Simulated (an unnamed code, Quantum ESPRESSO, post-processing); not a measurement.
# Calculated records

```xyz
21
Lattice="2.857 0.000 0.000 1.428 2.474 0.000 0.000 0.000 48.982" Properties=species:S:1:pos:R:3 pbc="T T T" subject="Ballistic transmission: Al(111) with three reversed steps (a thin twin lamella)" method="plane-wave DFT, PBE, GBRV ultrasoft pseudopotentials (and 3 further levels or steps)" program="Quantum ESPRESSO 7.5, the unnamed code and post-processing" settings_of_one_run="cutoff 40 Ry, smearing, Marzari-Vanderbilt smearing, smearing width 0.01 Ry, SCF threshold 1.00e-7 Ry, gbrv-pbe-1.5 potentials, 10×10×1 k-mesh, mpi ranks 2, pools 2, omp threads 1" notes="The mean rests on 10 distinct points, the heaviest weighing 0.19, and the mesh was not tested, so even the second digit is unsure. The geometry is as built, not relaxed, and the leads are short." conductance_from_t_at_the_fermi_level_a_cell="0.887 G₀" conductance_per_area="973 S/μm²" lead_channels_per_spin="1.14" the_same_conductance_by_dft="1.00 G₀"
Al    0.000    0.000    0.000
Al    1.428    0.825    2.332
Al    2.857    1.649    4.665
Al    0.000    0.000    6.997
Al    1.428    0.825    9.330
Al    2.857    1.649   11.662
Al    0.000    0.000   13.995
Al    1.428    0.825   16.327
Al    2.857    1.649   18.660
Al    1.428    0.825   20.992
Al    0.000    0.000   23.325
Al    2.857    1.649   25.657
Al    0.000    0.000   27.990
Al    1.428    0.825   30.322
Al    2.857    1.649   32.655
Al    0.000    0.000   34.987
Al    1.428    0.825   37.320
Al    2.857    1.649   39.652
Al    0.000    0.000   41.985
Al    1.428    0.825   44.317
Al    2.857    1.649   46.650
```

Measured cost of this study's runs, whether or not they are used above (PBE, Al, 21 atoms), on shared hosts:

| program | run | k-mesh | cutoff | hardware | wall time |
| --- | --- | --- | --- | --- | --- |
| unnamed code | SCF and transmission | 10×10×1 | 420 eV | 2 threads of Intel Xeon Platinum 8259CL at 2.50GHz (Skylake/Cascade Lake) | 15 s |

Each time is that of one step. Some steps read the files of earlier runs, which need not all be listed here.

[Logs are printed without paths, hosts, clocks, repeated set-up lines and the standing remarks that a program may print on its own settings, such as how far it seeks lower states.]

[Hosts, paths, dates, database ids (printed as entryN), source tags and the programs' standing remarks are cut or masked in the printed files.]

[Maps of the electrostatic potential energy from the unnamed code leave out the sawtooth potential of an applied field or a dipole correction, so their vacuum need not be flat; planar profiles and work functions include it.]
